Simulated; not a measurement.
# What other settings do to the phonons of BaH2 (model cell, started as CdI2 type), part 2 of 2

Which inputs matter for the phonons of BaH2 (model cell, started as CdI2 type), and which break the run?

DFT PBE, scalar-relativistic, plane waves, PAW.

So far, highest frequency on the path or at a solved wavevector (cm⁻¹): step 3 (phonons on a q mesh) 950.

The structure was built from a prototype and need not be the compound's stable phase.

**5. Test: first element's mass doubled**

The change under test: first element's mass doubled. Force constants stay, and frequencies scale with the masses. Against the base run the input also has a 2×2×2 q mesh and no typed dielectric and Born tensors.

input.yaml

```yaml
crystal:
  lattice:
    - [4.2561083035, 0.0, 0.0]
    - [-2.1280541517, 3.6858979121, 0.0]
    - [0.0, 0.0, 4.3138977816]
  atoms:
    - { symbol: Ba, position: [0.0, 0.0, 0.0] }
    - { symbol: H, position: [0.3333333333, 0.6666666667, 0.2370893061] }
    - { symbol: H, position: [0.6666666667, 0.3333333333, 0.7629106939] }
kpoints:
  mp_grid: { grid: [6, 6, 4] }
hamiltonian:
  xc: pbe
scf:
  occupations: { method: fixed }
output:
  eigenvalues: true
phonons:
  method: dfpt
  qmesh: [2, 2, 2]
  temperatures: { t_max: 1000, t_step: 50 }
  qpath:
    path:
      - [[0.0, 0.0, 0.0], [0.5, 0.0, 0.0], [0.33333333, 0.33333333, 0.0], [0.0, 0.0, 0.0], [0.0, 0.0, 0.5], [0.5, 0.0, 0.5], [0.33333333, 0.33333333, 0.5], [0.0, 0.0, 0.5]]
      - [[0.5, 0.0, 0.5], [0.5, 0.0, 0.0]]
      - [[0.33333333, 0.33333333, 0.5], [0.33333333, 0.33333333, 0.0]]
    npoints: 10
  masses: [{ species: Ba, mass: 274.654 }]
```

Run with:

```sh
> dft run input.yaml --threads 4 --pin off --max-ram 7168MiB --backend cpu --events-out ev --progress --plain --runs-dir out
```

Numbers of over 12 decimals in the logs are rounded to 6 here.

What it wrote:

```text
[...]
Crystal: 3 atoms, lattice volume = 67.675 Å³
Basis set: ecut = 420 eV, 1317 PW (Γ), exchange–correlation on 60×60×60 points (8 copies of the dense FFT grid, shifted against one another)
Bands: 10, of which v1, the nominal top of the filled ones, is band 6 counted from 1 (5 counted from 0)
Symmetry: 12 space group operations
k-points: 24 of 144
[...]
SCF iter   1: F=—  HF=-5982.167289 eV  |F-HF|=—  |Δ(HF+E_count)|=         —  Δρ=1.94e-3  dr2=3.10e-3  ethr=1.77e-3  ⟨swp⟩=4.8  Hψ=1538  notcnv=0  defer=42
[...]
SCF iter   7: F=-5982.167316 eV  HF=-5982.167316 eV  |F-HF|=9.09e-13  |Δ(HF+E_count)|=  7.06e-10  Δρ=6.39e-8  dr2=3.20e-12  ethr=1.00e-12  ⟨swp⟩=8.5  Hψ=2322  notcnv=0
SCF 1 converged in 7 iterations: F = -5982.167316 eV  dr2 = 3.20e-12
[...]
k-points: 47 of 144 (irreducible under 2 space group operations, time reversal used)
[...]
iter 1 solved again at ethr=1.57e-7 eV; its pass at ethr=3.10e-3 eV (dr2=1.89e-5 eV) is discarded
SCF iter   1: F=—  HF=-5982.167317 eV  |F-HF|=—  |Δ(HF+E_count)|=         —  Δρ=2.65e-7  dr2=2.39e-11  ethr=1.57e-7  ⟨swp⟩=3.2  Hψ=4384  notcnv=0  defer=88
eigensolver tolerance schedule: the retry pair's looser diagonalisation over-reported the residual by 789430.76 of it (diagonalisation noise at an unbounded share of the residual, at the tolerance the schedule requests for it); recorded, not acted on — ethr = c·dr2/N_el stays at c = 1.0e-1
[...]
SCF iter   2: F=—  HF=-5982.167316 eV  |F-HF|=—  |Δ(HF+E_count)|=   3.64e-7  Δρ=1.34e-7  dr2=6.34e-12  ethr=1.00e-12  ⟨swp⟩=9.3  Hψ=4197  notcnv=0
SCF iter   3: F=-5982.167316 eV  HF=-5982.167316 eV  |F-HF|=0.00e0  |Δ(HF+E_count)|=  9.09e-13  Δρ=8.33e-8  dr2=2.16e-12  ethr=1.00e-12  ⟨swp⟩=1.0  Hψ=1128  notcnv=0
SCF 2 converged in 3 iterations: F = -5982.167316 eV  dr2 = 2.16e-12
[...]
Bands: 7, of which v1, the nominal top of the filled ones, is band 6 counted from 1 (5 counted from 0)
k-points: 108 of 384 (irreducible under 4 space group operations)
[...]
Eigensolver: Dense (108 Hₖ)
SCF iter   1: F=—  HF=-5982.167588 eV  |F-HF|=—  |Δ(HF+E_count)|=         —  Δρ=2.00e-4  dr2=5.02e-6  ethr=1.00e-1
[...]
SCF iter   3: F=-5982.167596 eV  HF=-5982.167596 eV  |F-HF|=5.82e-10  |Δ(HF+E_count)|=   2.25e-6  Δρ=8.70e-6  dr2=1.90e-8  ethr=1.02e-8
SCF 1 converged in 3 iterations: F = -5982.167596 eV  dr2 = 1.90e-8
[...]
SCF converged after 7 iterations
Free energy (F): -5982.167316 eV
[...]
Internal energy: -5982.167316 eV  (E = F + TS)
E sigma→0 (E₀):  -5982.167316 eV
Fermi energy:    4.059896 eV
[...]
--- Band table (eV; the first three rows and the last of 24) ---
[...]
ASR residual: 1.153e-3 → 0.000e0 eV/Å²; symmetrization residual: 1.555e-7 eV/Å²
  ASR residual per site (eV/Å²): 1.15e-3 2.68e-5 2.68e-5
  Γ frequencies (cm⁻¹): -246.90 0.00 0.00 0.00 549.85 549.85 625.50 801.02 801.02
  Unit cell's response to a homogeneous field: 3 representative field directions (Σ response iterations 12)
  ε∞ (high-frequency dielectric tensor):
        4.044844    -0.000000     0.000000
       -0.000000     4.044844    -0.000000
        0.000000    -0.000000     3.830421
  ε⁰ (static dielectric tensor): not given — the deck does not say what the cell's rigid motions are, and on a molecule in a box or a wire the rigid rotations would enter the sum over the modes at Γ. For a crystal or a slab, whose only rigid motions are the translations, set phonons.rigid_motions: translations.
  Born effective charges Z* (e; rows j = field, columns β = displacement):
    site 0:
         2.46733   -0.00000    0.00000
        -0.00000    2.46733   -0.00000
         0.00000   -0.00000    2.25449
    site 1:
        -1.23366    0.00000   -0.00000
         0.00000   -1.23366    0.00000
        -0.00000    0.00000   -1.12725
    site 2:
        -1.23366    0.00000   -0.00000
         0.00000   -1.23366    0.00000
        -0.00000    0.00000   -1.12725
  Z* charge neutrality: 5.785e-4 e pre-enforcement
  solved inside a basis spanned on the 6×6×4 k-mesh, on 8×8×6 k-points, its susceptibility summed on 10×10×8: ε∞ is read to err by 1.1e-2, Z* by 1.4e-2 e; Z* is corrected for what the basis lacks
  optical modes at Γ without the LO–TO term, one row a degenerate level:
      ω (cm⁻¹)  modes    IR ((D/Å)²/amu)
       -246.90      1            58.5929
        549.85      2           140.3561
        625.50      1             0.0000
        801.02      2             0.0000
  optical modes at Γ + LO–TO along q̂ = [1.0000, 0.0000, 0.0000]:
      ω (cm⁻¹)  modes    IR ((D/Å)²/amu)
       -246.90      1            58.5929
        549.85      1            70.1781
        625.50      1             0.0000
        801.02      2             0.0000
        921.49      1            70.1781
  optical modes at Γ + LO–TO along q̂ = [0.0000, 1.0000, 0.0000]:
      ω (cm⁻¹)  modes    IR ((D/Å)²/amu)
       -246.90      1            58.5929
        549.85      1            70.1781
        625.50      1             0.0000
        801.02      2             0.0000
        921.49      1            70.1781
  optical modes at Γ + LO–TO along q̂ = [0.0000, 0.0000, 1.0000]:
      ω (cm⁻¹)  modes    IR ((D/Å)²/amu)
        549.85      2           140.3561
        625.50      1             0.0000
        648.95      1            58.5929
        801.02      2             0.0000
--- Phonons (arbitrary-q DFPT): 4 irreducible q on the 2×2×2 mesh ---
[...]
interpolated dispersion: 94 rows × 9 modes
[...]
```

It took 26 s on 4 threads of Arm Neoverse V2, shared host; peak memory 0.55 GiB.

Numbers from this step:

- miss of the charge sum rule: 5.78e-4 e
- estimated error of the dielectric tensor: 0.01150
- estimated error of the Born charges: 0.01351 e
- lowest frequency on the path: -246.9 cm⁻¹
- highest frequency on the path or at a solved wavevector: 939.6 cm⁻¹
- lowest optical zone-centre mode: -246.9 cm⁻¹
- mean high-frequency dielectric constant: 3.973
- largest Born charge (third of the trace): 2.396 e
- top of the zone-centre spectrum with the field: 921.5 cm⁻¹
- lowest mode on the q mesh (acoustic modes at Γ apart): -246.9 cm⁻¹

Frequencies (cm⁻¹) solved at each irreducible wavevector; negative means imaginary. Frequencies by wavevector, by row:

```tsv
q in reciprocal lattice units	star	mode 1	mode 2	mode 3	mode 4	mode 5	mode 6	mode 7	mode 8	mode 9
0 0 0	1	-246.9	0	0	0	549.9	549.9	625.5	801	801
0 0 -0.5	1	-16.8	-16.8	16.1	639.7	639.7	645.7	653.8	750.8	750.8
0 -0.5 0	3	-45.3	47.8	76.1	397.5	407.7	665.4	695.6	697.6	939.6
0 -0.5 -0.5	3	-39	23.3	71.8	211.7	482.6	603	714.5	770.2	883.5
```

With first element's mass doubled the modes at Γ move by up to 2.0 cm⁻¹.

**6. Test: Fermi-Dirac smearing 0.025 eV**

The change under test: Fermi-Dirac smearing 0.025 eV. Smearing changes how the states near the Fermi level or the gap screen a displacement. Against the base run the input also has a 2×2×2 q mesh and no typed dielectric and Born tensors.

input.yaml: that of step 5 with these lines changed.

```diff
@@ -14,3 +14,3 @@
 scf:
-  occupations: { method: fixed }
+  occupations: { method: fermi_dirac, width: 0.025 }
 output:
@@ -27,2 +27 @@
     npoints: 10
-  masses: [{ species: Ba, mass: 274.654 }]
```

What it wrote:

```text
[...]
Crystal: 3 atoms, lattice volume = 67.675 Å³
Basis set: ecut = 420 eV, 1317 PW (Γ), exchange–correlation on 60×60×60 points (8 copies of the dense FFT grid, shifted against one another)
Bands: 10, of which v1, the nominal top of the filled ones, is band 6 counted from 1 (5 counted from 0)
Symmetry: 12 space group operations
k-points: 24 of 144
[...]
SCF iter   1: F=—  HF=-5982.167187 eV  |F-HF|=—  |Δ(HF+E_count)|=         —  Δρ=1.95e-3  dr2=3.14e-3  ethr=1.77e-3  ⟨swp⟩=8.7  Hψ=2361  notcnv=0
[...]
SCF iter   7: F=-5982.167316 eV  HF=-5982.167316 eV  |F-HF|=1.82e-12  |Δ(HF+E_count)|=  7.56e-10  Δρ=6.65e-8  dr2=3.22e-12  ethr=1.00e-12  ⟨swp⟩=4.9  Hψ=1194  notcnv=0
SCF 1 converged in 7 iterations: F = -5982.167316 eV  dr2 = 3.22e-12
[...]
SCF iter   3: F=-5982.167316 eV  HF=-5982.167316 eV  |F-HF|=3.64e-12  |Δ(HF+E_count)|=    0.00e0  Δρ=9.19e-8  dr2=4.69e-12  ethr=1.00e-12  ⟨swp⟩=3.7  Hψ=914  notcnv=0
SCF 2 converged in 3 iterations: F = -5982.167316 eV  dr2 = 4.69e-12
k-points: 47 of 144 (irreducible under 2 space group operations, time reversal used)
[...]
SCF iter   3: F=-5982.167316 eV  HF=-5982.167316 eV  |F-HF|=9.09e-13  |Δ(HF+E_count)|=  9.09e-13  Δρ=1.18e-7  dr2=4.19e-12  ethr=1.00e-12  ⟨swp⟩=1.0  Hψ=1128  notcnv=0
SCF 3 converged in 3 iterations: F = -5982.167316 eV  dr2 = 4.19e-12
[...]
Bands: 7, of which v1, the nominal top of the filled ones, is band 6 counted from 1 (5 counted from 0)
k-points: 108 of 384 (irreducible under 4 space group operations)
[...]
Eigensolver: Dense (108 Hₖ)
SCF iter   1: F=—  HF=-5982.167588 eV  |F-HF|=—  |Δ(HF+E_count)|=         —  Δρ=2.00e-4  dr2=5.02e-6  ethr=1.00e-1
[...]
SCF iter   3: F=-5982.167596 eV  HF=-5982.167596 eV  |F-HF|=5.82e-10  |Δ(HF+E_count)|=   2.25e-6  Δρ=8.71e-6  dr2=1.90e-8  ethr=1.02e-8
SCF 1 converged in 3 iterations: F = -5982.167596 eV  dr2 = 1.90e-8
[...]
SCF converged after 7 iterations
Free energy (F): -5982.167316 eV
[...]
Internal energy: -5982.167316 eV  (E = F + TS)
E sigma→0 (E₀):  -5982.167316 eV
Fermi energy:    4.780499 eV
[...]
--- Band table (eV; the first three rows and the last of 24) ---
[...]
ASR residual: 1.171e-3 → 0.000e0 eV/Å²; symmetrization residual: 1.685e-7 eV/Å²
  ASR residual per site (eV/Å²): 1.17e-3 2.34e-5 2.34e-5
  Γ frequencies (cm⁻¹): -247.79 0.00 0.00 0.00 551.85 551.85 625.50 801.02 801.02
[...]
ε∞ (high-frequency dielectric tensor):
        4.044844    -0.000000     0.000000
       -0.000000     4.044844    -0.000000
        0.000000    -0.000000     3.830421
[...]
Born effective charges Z* (e; rows j = field, columns β = displacement):
    site 0:
         2.46733   -0.00000    0.00000
        -0.00000    2.46733   -0.00000
         0.00000   -0.00000    2.25449
    site 1:
        -1.23366    0.00000   -0.00000
         0.00000   -1.23366    0.00000
        -0.00000    0.00000   -1.12725
    site 2:
        -1.23366    0.00000   -0.00000
         0.00000   -1.23366    0.00000
        -0.00000    0.00000   -1.12725
  Z* charge neutrality: 5.785e-4 e pre-enforcement
[...]
optical modes at Γ without the LO–TO term, one row a degenerate level:
      ω (cm⁻¹)  modes    IR ((D/Å)²/amu)
       -247.79      1            59.0199
        551.85      2           141.3789
        625.50      1             0.0000
        801.02      2             0.0000
  optical modes at Γ + LO–TO along q̂ = [1.0000, 0.0000, 0.0000]:
      ω (cm⁻¹)  modes    IR ((D/Å)²/amu)
       -247.79      1            59.0199
        551.85      1            70.6894
        625.50      1             0.0000
        801.02      2             0.0000
        924.84      1            70.6894
  optical modes at Γ + LO–TO along q̂ = [0.0000, 1.0000, 0.0000]:
      ω (cm⁻¹)  modes    IR ((D/Å)²/amu)
       -247.79      1            59.0199
        551.85      1            70.6894
        625.50      1             0.0000
        801.02      2             0.0000
        924.84      1            70.6894
  optical modes at Γ + LO–TO along q̂ = [0.0000, 0.0000, 1.0000]:
      ω (cm⁻¹)  modes    IR ((D/Å)²/amu)
        551.85      2           141.3789
        625.50      1             0.0000
        651.31      1            59.0199
        801.02      2             0.0000
--- Phonons (arbitrary-q DFPT): 4 irreducible q on the 2×2×2 mesh ---
[...]
interpolated dispersion: 94 rows × 9 modes
[...]
```

Run time: 27 s. Hardware: 4 threads; peak memory 0.55 GiB.

Numbers from this step:

* sum-rule residual before enforcement: 0.001171 eV/Å²
* lowest frequency on the path: -247.8 cm⁻¹
* lowest optical zone-centre mode: -247.8 cm⁻¹
* top of the zone-centre spectrum with the field: 924.8 cm⁻¹
* lowest mode on the q mesh (acoustic modes at Γ apart): -247.8 cm⁻¹

Frequencies (cm⁻¹) solved at each irreducible wavevector; negative means imaginary. Frequencies by wavevector, by row:

```tsv
q in reciprocal lattice units	star	mode 1	mode 2	mode 3	mode 4	mode 5	mode 6	mode 7	mode 8	mode 9
0 0 0	1	-247.8	0	0	0	551.9	551.9	625.5	801	801
0 0 -0.5	1	-23.8	-23.8	22.7	641.4	641.4	645.7	656.7	750.8	750.8
0 -0.5 0	3	-64	67.5	106.8	400.7	407.7	666.6	696.2	697.6	939.6
0 -0.5 -0.5	3	-52.9	32.8	101.2	221.2	482.6	604.8	714.6	770.2	883.5
```

Without the LO-TO term. Patterns of degenerate modes are one choice out of their space. Modes at Γ, with each element's share of the kinetic energy (negative means imaginary):

```tsv
mode	frequency (cm⁻¹)	symmetry	Ba %	H %
1	-247.8	A2u	1	99
2	0.0	acoustic	99	1
3	0.0	acoustic	99	1
4	0.0	acoustic	99	1
5	551.9	Eu	1	99
6	551.9	Eu	1	99
7	625.5	A1g	0	100
8	801.0	Eg	0	100
9	801.0	Eg	0	100
```

With Fermi-Dirac smearing 0.025 eV the modes at Γ move by less than 0.1 cm⁻¹. The gap is many times the width, so the smearing changes the occupations by next to nothing.

**7. Summary of results**

- highest optical mode at the zone centre (no LO-TO term), base: 801 cm⁻¹
- lowest optical zone-centre mode, base: -248 cm⁻¹
- highest optical mode at the zone centre (no LO-TO term), first element's mass doubled: 801 cm⁻¹
- lowest optical zone-centre mode, first element's mass doubled: -247 cm⁻¹
- highest optical mode at the zone centre (no LO-TO term), Fermi-Dirac smearing 0.025 eV: 801 cm⁻¹
- lowest optical zone-centre mode, Fermi-Dirac smearing 0.025 eV: -248 cm⁻¹

**Reading.** Of the tests that ran, the largest move (2.0 cm⁻¹) comes with first element's mass doubled. With Raman by displacements the run was refused at the start: Raman tensors asked of finite displacements. With first element's mass doubled the modes at Γ move by up to 2.0 cm⁻¹. With Fermi-Dirac smearing 0.025 eV the modes at Γ move by less than 0.1 cm⁻¹. The gap is many times the width, so the smearing changes the occupations by next to nothing. The base run itself has imaginary modes: it ran to its end, but the structure is not a minimum. With the field response the log warns that the k mesh is coarse for the force constants too, so the frequencies may not be converged. The q mesh stands for a supercell only 8.6 Å across, so branches between the solved wavevectors are rough. The program warns that the interpolation holds no quadrupole term, so branches close to Γ can be off in this crystal. Spin-orbit coupling is left out, which can matter for the heavy elements here. The starting cell was built on a prototype and not taken from a measurement, so the phase need not exist. These are harmonic frequencies at zero temperature: anharmonic shifts, linewidths and thermal expansion are left out.

[Logs are printed without paths, hosts, clocks, repeated set-up lines and the standing remarks that a program may print on its own settings, such as how far it seeks lower states.]

[Hosts, paths, dates, database ids (printed as entryN), source tags and the programs' standing remarks are cut or masked in the printed files.]
